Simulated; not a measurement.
## MgF2(110) slab (54 atoms): a reference run and its variants

The cell holds 54 atoms: 18 Mg and 36 F. Its edges and angles: a = 9.156 Å, b = 6.535 Å, c = 19.110 Å, α = 90.0°, β = 90.0°, γ = 90.0°. It derives from MgF2 (rutile). Rutile MgF2 (cell 4.621, 4.621, 3.052, 90, 90, 90), (110) slab of 3 repeat layers, 3 x 1 surface cells, 10 Å of vacuum; atoms within 2.94 Å of the bottom held; not relaxed, displaced by a Gaussian of 0.02 Å. Vacuum lies along c.

Geometry: as built.

Reference run: Kohn-Sham DFT, PBE, PAW (set soft_2), plane waves, cutoff 420 eV, k-mesh 1×2×1, fixed occupations.

* r.m.s. force component: 0.4984 eV/Å
* gap (highest filled to lowest empty level): 4.825 eV
* SCF cycles: 9
* time: 4.7 s on 8 threads of AMD EPYC 9R45, shared host

Variants, in no order:
A. functional BLYP
B. cutoff 600 eV
C. k-mesh 2×3×1
D. functional PBE0
E. JTH PAW set (1500 eV)

**Question.** Rank the variants by how far their forces lie from the reference's, least first.

B, C, E, A, D.

```tsv
variant	Δ force, r.m.s. (meV/Å)	share of r.m.s. force (%)
B. cutoff 600 eV	0.305	0.0612
C. k-mesh 2×3×1	0.825	0.166
E. JTH PAW set (1500 eV)	4.88	0.978
A. functional BLYP	15.8	3.17
D. functional PBE0	72.4	14.5
```

[Logs are printed without paths, hosts, clocks, repeated set-up lines and the standing remarks that a program may print on its own settings, such as how far it seeks lower states.]

[Hosts, paths, dates, database ids (printed as entryN), source tags and the programs' standing remarks are cut or masked in the printed files.]
